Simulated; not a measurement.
## Slab bands of 1T-NiTe2, 3 layers

Wanted: the bands of 1T-NiTe2, 3 layers, and its levels against the vacuum.

Program: an electronic-structure code. Level of theory: plane-wave DFT, PBE-D3(BJ), built-in PAW, in the first sound run; inputs show where later runs differ. Results are calculated unless marked as measured.

## (1) Starting point

The cell holds 9 atoms: 6 Te and 3 Ni. Cell: a = 3.780 Å, b = 3.780 Å, c = 59.212 Å, α = 90.0°, β = 90.0°, γ = 120.0°. Vacuum lies along c.

## (2) Relaxing the slab

The starting cell is a guess, so the in-plane lattice and the atoms are relaxed first, with the slab cut off from its images along the normal.

File input.yaml:

```yaml
crystal:
  lattice:
    - [3.78, 0.0, 0.0]
    - [-1.89, 3.2735760263, 0.0]
    - [0.0, 0.0, 59.21188498]
  atoms:
    - { symbol: Te, position: [0.6666666667, 0.3333333333, 0.3808357057] }
    - { symbol: Ni, position: [0.0, 0.0, 0.4019797856] }
    - { symbol: Te, position: [0.3333333333, 0.6666666667, 0.4231238655] }
    - { symbol: Te, position: [0.6666666667, 0.3333333333, 0.47885592] }
    - { symbol: Ni, position: [0.0, 0.0, 0.5] }
    - { symbol: Te, position: [0.3333333333, 0.6666666667, 0.52114408] }
    - { symbol: Te, position: [0.6666666667, 0.3333333333, 0.5768761345] }
    - { symbol: Ni, position: [0.0, 0.0, 0.5980202144] }
    - { symbol: Te, position: [0.3333333333, 0.6666666667, 0.6191642943] }
  periodic: [true, true, false]
kpoints:
  mp_grid: { grid: [12, 12, 1] }
hamiltonian:
  xc: pbe
  dispersion: d3bj
scf:
  occupations: { method: fermi_dirac, width: 0.1 }
  convergence: { dr2_threshold: 1.0e-09 }
relax:
  f_tol: 0.01
  max_steps: 60
  cell: {}
output:
  write_potential: true
  write_density: true
  volumetric_format: npy
```

Command:

```
$ dft run input.yaml --threads 4 --pin off --max-ram 6144MiB --backend cpu --events-out ev --progress --plain --runs-dir out
```

Numbers of over 12 decimals in the logs are rounded to 6 here.

The log of the run:

```text
Warning: relax.cell: scf.convergence.dr2_threshold = 1e-9 eV is looser than the 1.54803288801e-10 eV advised for a relaxation that steers and ends on the stress (1e-10 eV for each atom of the cell: 9, times the square of relax.cell.stress_2d_tol = 0.05 N/m over 24.1 Å (the atoms' height at the walk's start and 5 Å past either face), 2.074e-2 GPa, over a crystal's default 0.05). What an SCF threshold leaves in a stress goes as its square root, and in the free energy as the threshold itself, and one threshold admits the most on a small cell: [figures from the program's tests cut] Set scf.convergence.dr2_threshold to 1.54803288801e-10 eV or tighter. [rest of the remark cut]
Engine: dft, aarch64-unknown-linux-gnu
Pseudopotentials: kind: paw
Pseudopotential: Te, paw, valence charge 16, recommended cutoff 420 eV (normal), Te.paw
Pseudopotential: Ni, paw, valence charge 18, recommended cutoff 420 eV (normal), Ni.paw
Functional definition: PBE
  parameter kappa = 0.804
  parameter beta = 0.066725
  exchange = pbe_x(kappa = kappa, mu = beta*pi^2/3)
  correlation = pbe_c(beta = beta)
Crystal: 9 atoms, lattice volume = 732.695 Å³
Basis set: ecut = 420 eV, 14381 PW (Γ), exchange–correlation on 54×54×800 points (8 copies of the dense FFT grid, shifted against one another)
Bands: 90, of which v1, the nominal top of the filled ones, is band 75 counted from 1 (74 counted from 0)
Symmetry: 12 space group operations
Space group: P-3m1 (ITA 164), of the structure as read, at distance tolerance 9.0e-5 Å
k-points: 19 of 144
Non-local potential: Te, projectors of the file, l = 0: 2, l = 1: 2, l = 2: 2, l = 3: 2
Non-local potential: Ni, projectors of the file, l = 0: 3, l = 1: 2, l = 2: 3, l = 3: 1
PAW form: soft (Blöchl's): semilocal exchange-correlation on the pseudo side does not see the compensation charge
PAW one-centre angular grid: Te, 590 points (default); XC on 64 Gauss nodes
PAW one-centre angular grid: Ni, 590 points (default); XC on 64 Gauss nodes
Initial density: superposition of atomic densities (neutral atoms: chi_scale 0, normalization atom), corrected by the library's trained network
Initial wavefunctions: pseudopotential atomic-orbital guess
Functional: x = pbe(κ = 0.804, μ = 0.219515), c = pbe(β = 0.066725)
SCF iter   1: F=—  HF=-59403.994282 eV  |F-HF|=—  |Δ(HF+E_count)|=         —  Δρ=1.84e-3  dr2=4.45e-2  ethr=1.77e-3  ⟨swp⟩=13.8  Hψ=10168  notcnv=0  defer=39
preconditioner: auto → LDOS  [metal: Δε(μ)=0.071 eV  Ē_g=8.125 eV  σ=0.100 eV  W_gap=0.18  n_scr=128 (ndim 8)  ℏωp=11.1 eV  f_vac=0.699  D(μ)=4.65/eV (n_scr^D=20)  β→1.0]
SCF iter   2: F=—  HF=-59403.981704 eV  |F-HF|=—  |Δ(HF+E_count)|=   1.26e-2  Δρ=1.46e-3  dr2=1.19e-2  ethr=2.97e-5  ⟨swp⟩=3.1  Hψ=4274  notcnv=0  defer=52
SCF iter   3: F=—  HF=-59403.981305 eV  |F-HF|=—  |Δ(HF+E_count)|=   4.00e-4  Δρ=7.68e-4  dr2=3.13e-3  ethr=7.91e-6  ⟨swp⟩=3.2  Hψ=2940  notcnv=0  defer=52
SCF iter   4: F=—  HF=-59403.981207 eV  |F-HF|=—  |Δ(HF+E_count)|=   9.82e-5  Δρ=1.13e-4  dr2=1.96e-4  ethr=2.09e-6  ⟨swp⟩=2.7  Hψ=2332  notcnv=0  defer=52
SCF iter   5: F=—  HF=-59403.981192 eV  |F-HF|=—  |Δ(HF+E_count)|=   1.49e-5  Δρ=5.12e-5  dr2=2.09e-5  ethr=1.30e-7  ⟨swp⟩=2.6  Hψ=2581  notcnv=0  defer=52
SCF iter   6: F=—  HF=-59403.981216 eV  |F-HF|=—  |Δ(HF+E_count)|=   2.46e-5  Δρ=1.93e-5  dr2=2.34e-6  ethr=1.40e-8  ⟨swp⟩=3.5  Hψ=3566  notcnv=0  defer=52
SCF iter   7: F=—  HF=-59403.981158 eV  |F-HF|=—  |Δ(HF+E_count)|=   5.80e-5  Δρ=7.07e-6  dr2=2.78e-7  ethr=1.56e-9  ⟨swp⟩=2.5  Hψ=2966  notcnv=0  defer=52
SCF iter   8: F=—  HF=-59403.981158 eV  |F-HF|=—  |Δ(HF+E_count)|=   3.36e-8  Δρ=2.60e-6  dr2=3.64e-8  ethr=1.85e-10  ⟨swp⟩=3.0  Hψ=3288  notcnv=0  defer=52
SCF iter   9: F=—  HF=-59403.981158 eV  |F-HF|=—  |Δ(HF+E_count)|=   1.03e-7  Δρ=7.14e-7  dr2=3.65e-9  ethr=2.43e-11  ⟨swp⟩=3.5  Hψ=3356  notcnv=0  defer=52
SCF iter  10: F=-59403.981158 eV  HF=-59403.981158 eV  |F-HF|=1.54e-8  |Δ(HF+E_count)|=   4.25e-8  Δρ=3.13e-7  dr2=6.59e-10  ethr=1.00e-12  ⟨swp⟩=11.6  Hψ=12011  notcnv=0
SCF 1 converged in 10 iterations: F = -59403.981158 eV  dr2 = 6.59e-10
  greatest PAW one-centre occupation: 1.001 electrons in one spin orbital (limit 2), on the Ni atom at site 4 (counted from 0), in its partial waves of l = 1
relax step   1: F+E_penalty+E_count = -59403.98115833 eV  Δ(F+E_penalty+E_count) = +0.000e0 eV  max|allowed force component| = 1.154e0 eV/Å  Δτ_max = 0.0000 Å  P = +6.310 N/m  Ω = 732.695 Å³  fix = [c, alpha, beta]  reactions: c +0.000 N/m  (10 SCF iters, accepted)
Crystal: 9 atoms, lattice volume = 728.018 Å³
Basis set: ecut = 420 eV, 14285 PW (Γ), exchange–correlation on 54×54×800 points (8 copies of the dense FFT grid, shifted against one another)
Initial density: handed on by an earlier stage of this run
Initial wavefunctions: those handed on with the density
iter 1 solved again at ethr=6.54e-5 eV; its pass at ethr=3.10e-3 eV (dr2=9.81e-2 eV) is discarded
SCF iter   1: F=—  HF=-59404.366577 eV  |F-HF|=—  |Δ(HF+E_count)|=         —  Δρ=6.11e-3  dr2=9.63e-2  ethr=6.54e-5  ⟨swp⟩=4.2  Hψ=9627  notcnv=0  defer=1
preconditioner: auto → LDOS  [metal: Δε(μ)=0.032 eV  Ē_g=7.838 eV  σ=0.100 eV  W_gap=0.08  n_scr=128 (ndim 8)  ℏωp=11.2 eV  f_vac=0.695  D(μ)=5.36/eV (n_scr^D=20)  β→1.0]
SCF iter   2: F=—  HF=-59404.371123 eV  |F-HF|=—  |Δ(HF+E_count)|=   4.55e-3  Δρ=1.95e-3  dr2=1.77e-2  ethr=6.42e-5  ⟨swp⟩=3.3  Hψ=4001  notcnv=0
SCF iter   3: F=—  HF=-59404.367335 eV  |F-HF|=—  |Δ(HF+E_count)|=   3.79e-3  Δρ=1.78e-3  dr2=1.71e-2  ethr=1.18e-5  ⟨swp⟩=3.0  Hψ=4023  notcnv=0  defer=4
SCF iter   4: F=—  HF=-59404.366118 eV  |F-HF|=—  |Δ(HF+E_count)|=   1.22e-3  Δρ=4.40e-4  dr2=1.59e-3  ethr=1.14e-5  ⟨swp⟩=2.6  Hψ=2266  notcnv=0  defer=6
SCF iter   5: F=—  HF=-59404.365964 eV  |F-HF|=—  |Δ(HF+E_count)|=   1.54e-4  Δρ=4.08e-4  dr2=8.42e-4  ethr=1.06e-6  ⟨swp⟩=3.4  Hψ=3247  notcnv=0  defer=9
SCF iter   6: F=—  HF=-59404.365882 eV  |F-HF|=—  |Δ(HF+E_count)|=   8.16e-5  Δρ=5.56e-5  dr2=2.44e-5  ethr=5.61e-7  ⟨swp⟩=2.6  Hψ=2323  notcnv=0  defer=9
SCF iter   7: F=—  HF=-59404.365915 eV  |F-HF|=—  |Δ(HF+E_count)|=   3.23e-5  Δρ=1.46e-5  dr2=1.01e-6  ethr=1.63e-8  ⟨swp⟩=3.0  Hψ=3503  notcnv=0  defer=9
SCF iter   8: F=—  HF=-59404.365877 eV  |F-HF|=—  |Δ(HF+E_count)|=   3.72e-5  Δρ=1.59e-5  dr2=1.40e-6  ethr=6.76e-10  ⟨swp⟩=3.0  Hψ=3645  notcnv=0  defer=9
SCF iter   9: F=—  HF=-59404.365881 eV  |F-HF|=—  |Δ(HF+E_count)|=   3.32e-6  Δρ=4.78e-6  dr2=1.22e-7  ethr=6.76e-10  ⟨swp⟩=1.9  Hψ=2119  notcnv=0  defer=9
[...]
Initial wavefunctions: pseudopotential atomic-orbital guess (no wavefunctions were taken with the density)
iter 1 solved again at ethr=3.84e-6 eV; its pass at ethr=3.10e-3 eV (dr2=5.76e-3 eV) is discarded
SCF iter   1: F=—  HF=-59404.605435 eV  |F-HF|=—  |Δ(HF+E_count)|=         —  Δρ=1.47e-4  dr2=4.43e-6  ethr=3.84e-6  ⟨swp⟩=5.3  Hψ=15671  notcnv=0
eigensolver tolerance schedule: the retry pair's looser diagonalisation over-reported the residual by 1300.68 of it (diagonalisation noise at an unbounded share of the residual, at the tolerance the schedule requests for it); recorded, not acted on — ethr = c·dr2/N_el stays at c = 1.0e-1
preconditioner: auto → LDOS  [metal: Δε(μ)=0.046 eV  Ē_g=8.005 eV  σ=0.100 eV  W_gap=0.12  n_scr=140 (ndim 8)  ℏωp=11.1 eV  f_vac=0.717  D(μ)=5.34/eV (n_scr^D=20)  β→1.0]
SCF iter   2: F=—  HF=-59404.613557 eV  |F-HF|=—  |Δ(HF+E_count)|=   8.12e-3  Δρ=7.77e-6  dr2=2.38e-6  ethr=2.95e-9  ⟨swp⟩=5.2  Hψ=6631  notcnv=0  defer=11
SCF iter   3: F=—  HF=-59404.613533 eV  |F-HF|=—  |Δ(HF+E_count)|=   2.48e-5  Δρ=9.58e-6  dr2=5.58e-7  ethr=1.59e-9  ⟨swp⟩=2.7  Hψ=2548  notcnv=0  defer=11
SCF iter   4: F=—  HF=-59404.613552 eV  |F-HF|=—  |Δ(HF+E_count)|=   1.89e-5  Δρ=9.81e-6  dr2=4.47e-7  ethr=3.72e-10  ⟨swp⟩=3.4  Hψ=3241  notcnv=0  defer=11
SCF iter   5: F=—  HF=-59404.613556 eV  |F-HF|=—  |Δ(HF+E_count)|=   4.15e-6  Δρ=3.67e-6  dr2=7.75e-8  ethr=2.98e-10  ⟨swp⟩=2.1  Hψ=2019  notcnv=0  defer=11
SCF iter   6: F=—  HF=-59404.613556 eV  |F-HF|=—  |Δ(HF+E_count)|=   4.15e-7  Δρ=7.82e-7  dr2=3.05e-9  ethr=5.16e-11  ⟨swp⟩=3.7  Hψ=3712  notcnv=0  defer=12
iter 7 met the thresholds in force, and the SCF goes on: an eigenvalue changes by 1.48 meV, over its tolerance of 1.04 meV (output.eigenvalues, Limitations)
SCF iter   7: F=-59404.613556 eV  HF=-59404.613556 eV  |F-HF|=1.99e-8  |Δ(HF+E_count)|=   6.72e-8  Δρ=1.00e-7  dr2=6.28e-11  ethr=1.00e-12  ⟨swp⟩=30.3  Hψ=15186  notcnv=0
iter 8 met the thresholds in force, and the SCF goes on: an eigenvalue changes by 3.56 meV, over its tolerance of 1.07 meV (output.eigenvalues, Limitations)
SCF iter   8: F=-59404.613556 eV  HF=-59404.613556 eV  |F-HF|=3.61e-9  |Δ(HF+E_count)|=   1.58e-8  Δρ=1.04e-7  dr2=6.26e-11  ethr=1.00e-12  ⟨swp⟩=15.8  Hψ=10060  notcnv=0
Mixer restart at iter 8: flushing history
SCF iter   9: F=-59404.613556 eV  HF=-59404.613556 eV  |F-HF|=2.85e-8  |Δ(HF+E_count)|=   3.09e-9  Δρ=1.46e-6  dr2=2.90e-8  ethr=1.00e-12  ⟨swp⟩=2.0  Hψ=2925  notcnv=0  κ⁻¹=1.0e0(r=1)
SCF iter  10: F=-59404.613556 eV  HF=-59404.613556 eV  |F-HF|=1.52e-9  |Δ(HF+E_count)|=  9.46e-11  Δρ=2.08e-7  dr2=2.34e-9  ethr=1.00e-12  ⟨swp⟩=2.0  Hψ=2051  notcnv=0  κ⁻¹=1.4e-2(r=2)
SCF iter  11: F=-59404.613556 eV  HF=-59404.613556 eV  |F-HF|=1.18e-9  |Δ(HF+E_count)|=  4.37e-10  Δρ=3.40e-8  dr2=5.52e-11  ethr=1.00e-12  ⟨swp⟩=11.6  Hψ=11288  notcnv=0
SCF 8 converged in 11 iterations: F = -59404.613556 eV  dr2 = 5.52e-11
relax step   8: F+E_penalty+E_count = -59404.61355616 eV  Δ(F+E_penalty+E_count) = -6.561e-4 eV  max|allowed force component| = 4.011e-3 eV/Å  Δτ_max = 0.0000 Å  P = +0.003 N/m  Ω = 743.890 Å³  fix = [c, alpha, beta]  reactions: c +0.000 N/m  stress off target by 2.78e-3 N/m on what of the cell is left free  SCF on the basis re-selected at this cell (its energy is not comparable with the rows above)  (11 SCF iters)
basis re-selected at this cell: Δ(F+E_penalty+E_count) = -6.561e-4 eV, ΔP = -0.004 N/m vs the last step (what re-selecting the basis moved, of the pressure what is left beyond the Pulay correction that the steps carried, after the strain that the cell walked since its last selection, with what the two solves' SCF thresholds leave and, on support functions, any second-order correction that the steps lacked; it is no m [...]
WARN: The output density's exchange-correlation potential varies sharply where the density is thin. Do not read a vacuum level from v_tot or v_xc, or from such a field of the output density. On a cell that repeats whose density bears no net charge and no dipole along the vacuum's axis use v_es (v_loc + v_h of the components); under efield.dipole_correction with no amplitude use v_es + v_field, which holds any externa [...]
SCF converged after 11 iterations
an eigenvalue changed by more than its tolerance at an iteration that met the thresholds in force, so the SCF went on 2 times, its first undamped step at iteration 8: the last check found none over its tolerance
Free energy (F): -59404.613556 eV
Harris-Foulkes:  -59404.613556 eV  (|F-HF|=1.18e-9)
Internal energy: -59404.442778 eV  (E = F + TS)
E sigma→0 (E₀):  -59404.528167 eV
Entropy (-TS):   -0.170778 eV (-18.975 meV/atom)
Fermi energy:    -4.574381 eV
--- Per-component energies (eV) ---
  E_band       = -4985.521036
  E_kinetic    = 1939.932299
  E_local      = -1599781.903585  (includes V_loc(G=0)·N_el)
  E_nonlocal   = 51.598880
  E_hartree    = 798815.627429
  E_xc         = -1002.613702
  E_vxc        = -956.410099  (∫ρ·V_xc dr)
  E_paw        = -32871.313357  (= ΣΔE_a)
  E_vpaw       = -3869.998536  (= ΣTr[D̂ρ^β])
  E_aug_tail   = 0.000272  (compensation charges beyond the density's cutoff)
  E_ewald      = 773448.180060
  E_disp       = -3.951073  (pairwise vdW)
  E_smearing   = -0.170778  (= −TS)
  E_closure    = 0.000000  (closes the sum)
  Σ components = -59404.613556   (vs F -59404.613556, Δ=0.00e0)
--- Forces (eV/Å), atoms counted from 1 ---
  atom   1  Te    -0.00000000    -0.00000000    -0.00192490
  atom   2  Ni    -0.00000000    -0.00000000     0.00401118
  atom   3  Te    -0.00000000     0.00000000    -0.00144928
  atom   4  Te     0.00000000     0.00000000     0.00003601
  atom   5  Ni     0.00000000     0.00000000     0.00000000
  atom   6  Te    -0.00000000    -0.00000000    -0.00003601
  atom   7  Te     0.00000000    -0.00000000     0.00144928
  atom   8  Ni     0.00000000     0.00000000    -0.00401118
  atom   9  Te     0.00000000     0.00000000     0.00192490
  max |Σ_I F_I| component: 1.68e-29 eV/Å
--- 2D stress c σ (N/m, compression-positive) ---
        0.002777       0.000000      -0.000000
       -0.000000       0.002777       0.000000
       -0.000000       0.000000       0.000000
  P = ½ c Tr σ = 0.0028 N/m
--- Band table (eV; the first three rows and the last of 19) ---
  k-point 0: bands = [... 71 lower, -4.1827, -4.1827, -4.0650, -3.3924, -3.3924, -3.0507, -3.0507, -2.8294, ... 11 higher]
  k-point 1: bands = [... 71 lower, -4.6232, -4.3226, -3.9425, -3.7296, -3.4521, -3.4408, -3.1765, -3.0476, ... 11 higher]
  k-point 2: bands = [... 71 lower, -5.0467, -4.9623, -4.7196, -4.3626, -3.9751, -3.5988, -3.3575, -3.0737, ... 11 higher]
  k-point 18: bands = [... 71 lower, -6.2227, -6.2227, -6.0352, -6.0352, -4.7967, -4.7967, -3.9086, -3.9086, ... 11 higher]
  the weakly bound empty levels are not read free of the cell's end (no_gap_told)
--- Relaxed structure (7 steps of the walk, 7 accepted, 1 SCFs on fresh bases) ---
  F+E_penalty+E_count = -59404.61355616 eV   max|allowed force component| = 4.011e-3 eV/Å   (the final SCF, on the basis selected at the relaxed cell)
  cell:  # Å, volume = 743.8904 Å³
    - [3.808770, 0, 0]
    - [-1.904385, 3.298491, 0]
    - [0, 0, 59.21188498]
  atoms:
    - { symbol: Te, position: [0.666667, 0.333333, 0.389913] }
    - { symbol: Ni, position: [2.766139413514498e-17, 0, 0.412669] }
    - { symbol: Te, position: [0.333333, 0.666667, 0.434885] }
    - { symbol: Te, position: [0.666667, 0.333333, 0.477499] }
    - { symbol: Ni, position: [0, 0, 0.5] }
    - { symbol: Te, position: [0.333333, 0.666667, 0.522501] }
    - { symbol: Te, position: [0.666667, 0.333333, 0.565115] }
    - { symbol: Ni, position: [-2.766139413514498e-17, 0, 0.587331] }
    - { symbol: Te, position: [0.333333, 0.666667, 0.610087] }
```

Wall time 3 min (4 threads of Arm Neoverse V2, shared host); peak memory 2.3 GiB; 12 min of CPU time.

Relaxation path:

| step | energy less that of the first step (eV) | largest force component (eV/Å) | volume (Å³) |
| --- | --- | --- | --- |
| 1 | 0.0000 | 1.1539 | 732.69 |
| 2 | -0.3847 | 0.2855 | 728.02 |
| 3 | -0.5104 | 0.1445 | 721.85 |
| 4 | -0.5885 | 0.0759 | 725.20 |
| 5 | -0.6286 | 0.0212 | 736.82 |
| 6 | -0.6317 | 0.0120 | 743.50 |
| 7 | -0.6317 | 0.0040 | 743.89 |
| 8* | -0.6324 | 0.0040 | 743.89 |

Relaxation steps marked * repeat the geometry before them on a plane-wave basis chosen anew for their cell, so energy and pressure can jump there.

Forces are held to the 12 operations that the run works with; a distortion that breaks them can't arise in this run.

| cell as run | before | after | change |
| --- | --- | --- | --- |
| a (Å) | 3.780 | 3.809 | +0.8 % |
| b (Å) | 3.780 | 3.809 | +0.8 % |

The atoms that moved most (Å, along periodic axes as changes of fractional coordinates times the final cell, across vacuum about the mean position):

| atom | dx | dy | dz | length |
| --- | --- | --- | --- | --- |
| Te7 | 0.000 | 0.000 | -0.696 | 0.696 |
| Te3 | 0.000 | 0.000 | 0.696 | 0.696 |
| Ni2 | 0.000 | 0.000 | 0.633 | 0.633 |
| Ni8 | 0.000 | 0.000 | -0.633 | 0.633 |
| Te9 | 0.000 | 0.000 | -0.537 | 0.537 |
| Te1 | 0.000 | 0.000 | 0.537 | 0.537 |
| Te6 | 0.000 | 0.000 | 0.080 | 0.080 |
| Te4 | 0.000 | 0.000 | -0.080 | 0.080 |

Final coordinates:

```cif
data_structure
_symmetry_space_group_name_H-M 'P 1'
_symmetry_Int_Tables_number 1
_cell_length_a 3.8088
_cell_length_b 3.8088
_cell_length_c 59.2119
_cell_angle_alpha 90.000
_cell_angle_beta 90.000
_cell_angle_gamma 120.000
_cell_volume 743.89
loop_
_atom_site_label
_atom_site_type_symbol
_atom_site_fract_x
_atom_site_fract_y
_atom_site_fract_z
_atom_site_occupancy
Te1 Te 0.66667 0.33333 0.38991 1
Ni2 Ni 0.00000 0.00000 0.41267 1
Te3 Te 0.33333 0.66667 0.43489 1
Te4 Te 0.66667 0.33333 0.47750 1
Ni5 Ni 0.00000 0.00000 0.50000 1
Te6 Te 0.33333 0.66667 0.52250 1
Te7 Te 0.66667 0.33333 0.56511 1
Ni8 Ni 0.00000 0.00000 0.58733 1
Te9 Te 0.33333 0.66667 0.61009 1
```

This step gave:

| Item | Value |
| --- | --- |
| energy at zero smearing | -59404.5282 eV |

The lattice constant a goes from 3.780 to 3.809 Å.

(Continued in part 2 of 3.)

[Logs are printed without paths, hosts, clocks, repeated set-up lines and the standing remarks that a program may print on its own settings, such as how far it seeks lower states.]

[Hosts, paths, dates, database ids (printed as entryN), source tags and the programs' standing remarks are cut or masked in the printed files.]

[Maps of the electrostatic potential energy from the program leave out the sawtooth potential of an applied field or a dipole correction, so their vacuum need not be flat; planar profiles and work functions include it.]
